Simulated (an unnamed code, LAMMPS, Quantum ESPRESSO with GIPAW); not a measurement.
# Si7Y4Al4O26: predicting 17O, 27Al and 29Si parameters site by site

The model is an yttrium aluminosilicate glass of 41 atoms, Si7Y4Al4O26, relaxed by DFT.

```xyz
41
Lattice="8.2996 0.0000 0.0000 0.0000 8.2996 0.0000 0.0000 0.0000 8.2996" Properties=species:S:1:pos:R:3 pbc="T T T"
Si    0.6034    4.4495    0.7189
Si    0.1663    4.6135    6.0757
Si    6.9106   -0.0268    0.9688
Si    3.8984    6.7971    5.8250
Si    7.2270    0.5967    6.1614
Si    8.4290    6.7870    4.3528
Si    6.5150    2.8859    1.8685
Y     1.2386    7.6925    7.7826
Y     5.6702    4.9556    4.2327
Y     5.6122    5.3170    8.3594
Y     4.3118    1.2999    7.7438
Al    0.8033    3.0909    3.3616
Al    1.6592    0.3004    2.3316
Al    1.9786    1.2082    5.3003
Al    2.9513    3.8611    6.8135
O     7.6406    5.5404    3.7067
O     4.1657    3.6516   -0.2437
O     7.3636    7.9562    4.8238
O     5.3505    3.9415    2.2607
O     2.7292    7.9869    5.9579
O     1.4546    3.7792    1.8898
O     3.4470    5.1886    5.7939
O     5.9456    1.5224    6.2637
O     3.0532    2.2576    6.1677
O     1.3934    7.3136    3.5083
O     6.0747    7.0139    1.4478
O     4.7932    6.8624    4.4971
O     7.3759    3.7567    0.6993
O     0.5052    1.1140    6.3188
O     0.1150    0.3791    1.4289
O     7.2102   -0.3000    7.6125
O     1.1695    4.0892    7.4291
O     0.5413    6.0298    0.6218
O     6.8647    4.6472    6.3467
O     7.4365    2.5758    3.1415
O     6.0281    1.4495    1.1097
O     2.6788    8.6473    0.8645
O     0.9001    3.6567    5.0056
O     0.6802    6.1866    5.8630
O     1.8195    1.6058    3.5695
O     4.5983    7.0029    7.2954
```

Atoms are numbered through the whole cell, in this order.

```
atom       surroundings                                   further  mean bond (Å)  bridge angle (°)
 Si1                 Q3  next 2 Al, 2 Si (an anion bridges three)          1.645               129
 Si2                 Q3  next 2 Al, 2 Si (an anion bridges three)          1.667               126
 Si3                 Q3                           next 1 Al, 2 Si          1.660               141
 Si4                 Q2                                 next 2 Al          1.647               146
 Si5                 Q3                           next 1 Al, 2 Si          1.650               137
 Si6                 Q3                           next 1 Al, 2 Si          1.646               126
 Si7                 Q3                           next 1 Al, 2 Si          1.653               129
Al12              Al[4]  next 2 Al, 3 Si (an anion bridges three)          1.765               131
Al13              Al[4]  next 2 Al, 2 Si (an anion bridges three)          1.787               147
Al14              Al[4]  next 3 Al, 2 Si (an anion bridges three)          1.783               141
Al15              Al[4]  next 1 Al, 3 Si (an anion bridges three)          1.782               139
 O16  non-bridging Si-O                                  near 1 Y          1.610                 -
 O17  non-bridging Al-O                                  near 2 Y          1.750                 -
 O18   bridging Si-O-Si                                         -          1.646               134
 O19  non-bridging Si-O                                  near 2 Y          1.620                 -
 O20   bridging Al-O-Si                                  near 2 Y          1.746               149
 O21   bridging Al-O-Si                                         -          1.673               126
 O22   bridging Al-O-Si                                  near 1 Y          1.708               143
 O23  non-bridging Si-O                                  near 1 Y          1.584                 -
 O24   bridging Al-O-Al                                  near 1 Y          1.733               135
 O25   bridging Al-O-Si                                         -          1.686               135
 O26  non-bridging Si-O                                  near 1 Y          1.585                 -
 O27  non-bridging Si-O                                  near 1 Y          1.603                 -
 O28   bridging Si-O-Si                                  near 1 Y          1.685               132
 O29   bridging Al-O-Si                                  near 1 Y          1.731               138
 O30   bridging Al-O-Si                                  near 1 Y          1.707               158
 O31   bridging Si-O-Si                                  near 1 Y          1.705               138
 O32    O on 3 (AlSiSi)                                         -          1.796                 -
 O33  non-bridging Si-O                                  near 1 Y          1.584                 -
 O34  non-bridging Si-O                                  near 2 Y          1.624                 -
 O35   bridging Al-O-Si                                         -          1.680               126
 O36   bridging Si-O-Si                                  near 1 Y          1.711               128
 O37  non-bridging Al-O                                  near 2 Y          1.787                 -
 O38   bridging Al-O-Si                                         -          1.677               143
 O39   bridging Si-O-Si                                  near 1 Y          1.692               110
 O40    O on 3 (AlAlAl)                                         -          1.800                 -
 O41  non-bridging Si-O                                  near 2 Y          1.641                 -
```

Estimate the calculated NMR parameters of the sites listed (PBE; shieldings by GIPAW, field gradients by a separate PAW run).

Reference lines, from the same functional and files: 27Al: δ = (560.1 − σ) / 0.902, zero at aqueous Al3+, fitted to 7 measured sites in Al2O3, Al2PO4(OH)3, Al2SiO5, AlOOH, AlPO4 and Na2Al2B2O7, with a scatter of 4.1 ppm (standard error over the points kept); 29Si: δ = (307.4 − σ) / 1.249, zero at TMS, fitted to 10 measured sites in Al2Si2O5(OH)4, Al2SiO5, BaSiO3, Li2Si2O5, LiAlSi2O6, Mg3Si4O10(OH)2, SiO2, SrLi2SiO4 and Zn4Si2O7(OH)2·H2O, with a scatter of 1.5 ppm (standard error over the points kept). Those crystals were relaxed in atoms and cell by the unnamed code on the PAW set used for this model (soft_2). The σ that goes into the lines is σ_iso plus the shape term of a spherical sample, 6.9 ppm here. The silicon line rests on four-coordinate oxides alone.

σ_iso is given with the printed shape term taken off. C_Q is for 17O and 27Al.

| atom | σ_iso (ppm) | span (ppm) | δ_iso (ppm) | C_Q (MHz) | η_Q |
| --- | --- | --- | --- | --- | --- |
| Si1 | 413.6 | 135.2 | -90.6 | - | - |
| Si2 | 406.3 | 137.3 | -84.7 | - | - |
| Si3 | 416.8 | 170.8 | -93.1 | - | - |
| Si4 | 404.8 | 94.6 | -83.5 | - | - |
| Si5 | 414.2 | 152.8 | -91.0 | - | - |
| Si6 | 408.4 | 104.7 | -86.4 | - | - |
| Si7 | 406.8 | 89.1 | -85.1 | - | - |
| Al12 | 494.2 | 47.7 | 65.4 | -8.90 | 0.82 |
| Al13 | 496.8 | 78.8 | 62.6 | -12.26 | 0.63 |
| Al14 | 499.3 | 64.6 | 59.8 | 9.08 | 0.62 |
| Al15 | 492.8 | 36.3 | 67.0 | 9.89 | 0.73 |
| O16 | 36.2 | - | - | -3.03 | 0.10 |
| O17 | -7.6 | - | - | 2.12 | 0.65 |
| O18 | 169.9 | - | - | -6.03 | 0.27 |
| O19 | 70.7 | - | - | -3.31 | 0.66 |
| O20 | 133.5 | - | - | -4.09 | 0.53 |
| O21 | 214.6 | - | - | -4.13 | 0.37 |
| O22 | 168.2 | - | - | -3.79 | 0.82 |
| O23 | 86.0 | - | - | -3.32 | 0.34 |
| O24 | 128.9 | - | - | -1.69 | 0.69 |
| O25 | 191.4 | - | - | -4.86 | 0.15 |
| O26 | 82.2 | - | - | -4.00 | 0.12 |
| O27 | -7.4 | - | - | -3.03 | 0.61 |
| O28 | 157.9 | - | - | -5.27 | 0.50 |
| O29 | 131.2 | - | - | -3.89 | 0.45 |
| O30 | 165.2 | - | - | -4.54 | 0.32 |
| O31 | 141.5 | - | - | -5.29 | 0.47 |
| O32 | 166.7 | - | - | 5.88 | 0.31 |
| O33 | 65.1 | - | - | -3.05 | 0.70 |
| O34 | 111.2 | - | - | -4.05 | 0.95 |
| O35 | 193.8 | - | - | -3.64 | 0.55 |
| O36 | 161.4 | - | - | -5.70 | 0.63 |
| O37 | 14.2 | - | - | -2.74 | 0.42 |
| O38 | 182.1 | - | - | -4.69 | 0.20 |
| O39 | 148.1 | - | - | 4.99 | 0.70 |
| O40 | 226.1 | - | - | 3.28 | 0.39 |
| O41 | 42.3 | - | - | -2.18 | 0.56 |

Non-bridging oxygens have smaller couplings than bridging ones (mean P_Q 3.2 against 4.6 MHz), as their bonds to the modifiers are more ionic. Al-O-Si bridges have a mean P_Q of 4.3 MHz and Si-O-Si bridges 5.7 MHz, the drop that parts them in ¹⁷O MQMAS. The mean 29Si shift falls with the number of bridging anions, by 5 ppm per bridge from Q2 to Q3, the order on which Qn assignments rest, though the sites also differ in their next neighbours, which move the shift too. Over the 6 sites of class Q3, δ_iso falls with the mean bridging angle, by 0.48 ppm for each degree (correlation -0.85; few points, so a rough guide). A cell this small, quenched at 100 K/ps, samples local units but gives no reliable shares of them. Strain and the lack of motion tend to raise the couplings of tetrahedral and modifier sites above measured ones. The swapped cations sit on sites inherited from the quenched model, so the network has not adjusted to them beyond a local relaxation. Non-bridging oxygen on aluminium is rare in real glasses unless modifiers are in large excess, and a fast quench makes more of it. The cell's shape was held, which leaves principal stresses that differ by up to 5.6 GPa. In tests on four oxide crystals this set-up gave field gradients 4 to 9 % above those of a second PAW code at oxygen, and 6 % below at Al in corundum. Semilocal functionals place the empty d states of Y too low, which deshields neighbouring O and F too much. The response used a single k-point, (¼, ¼, ¼). In tests on three oxide cells of about 25 atoms that left errors of 1 to 3.5 ppm on Si and Al, under 1 ppm on B, Li and H and 5 to 12 ppm on O (r.m.s., against a shifted 2×2×2 mesh); other nuclei were not tested. Spans missed by up to 10 ppm on Si and Al and by tens of ppm on O, so none are given for anions.

Wall times in the study that this comes from, which may hold more runs than are used here, on shared hosts:

| program | run | level | formula | atoms | k-mesh | cutoff | hardware | wall time |
| --- | --- | --- | --- | --- | --- | --- | --- | --- |
| unnamed code | cell relaxation | PBE | Y4Al4Si7O26 | 41 | 1×1×1 | 420 eV | 4 threads of Intel Xeon Platinum 8488C (Sapphire Rapids) | 37 s |
| unnamed code | SCF and fields at the nuclei | PBE | Y4Al4Si7O26 | 41 | 2×2×2 | 420 eV | 2 threads of Intel Xeon at 2.30GHz | 24 s |

Each time is that of one step. Some steps read the files of earlier runs, which need not all be listed here.

[Logs are printed without paths, hosts, clocks, repeated set-up lines and the standing remarks that a program may print on its own settings, such as how far it seeks lower states.]

[Hosts, paths, dates, database ids (printed as entryN), source tags and the programs' standing remarks are cut or masked in the printed files.]

[Where a shifted k mesh is named, it is that of the shielding runs; field gradients and relaxations by the unnamed code can have run on the unshifted mesh.]

[This study's Quantum ESPRESSO runs used a patched development version (8.0dev).]
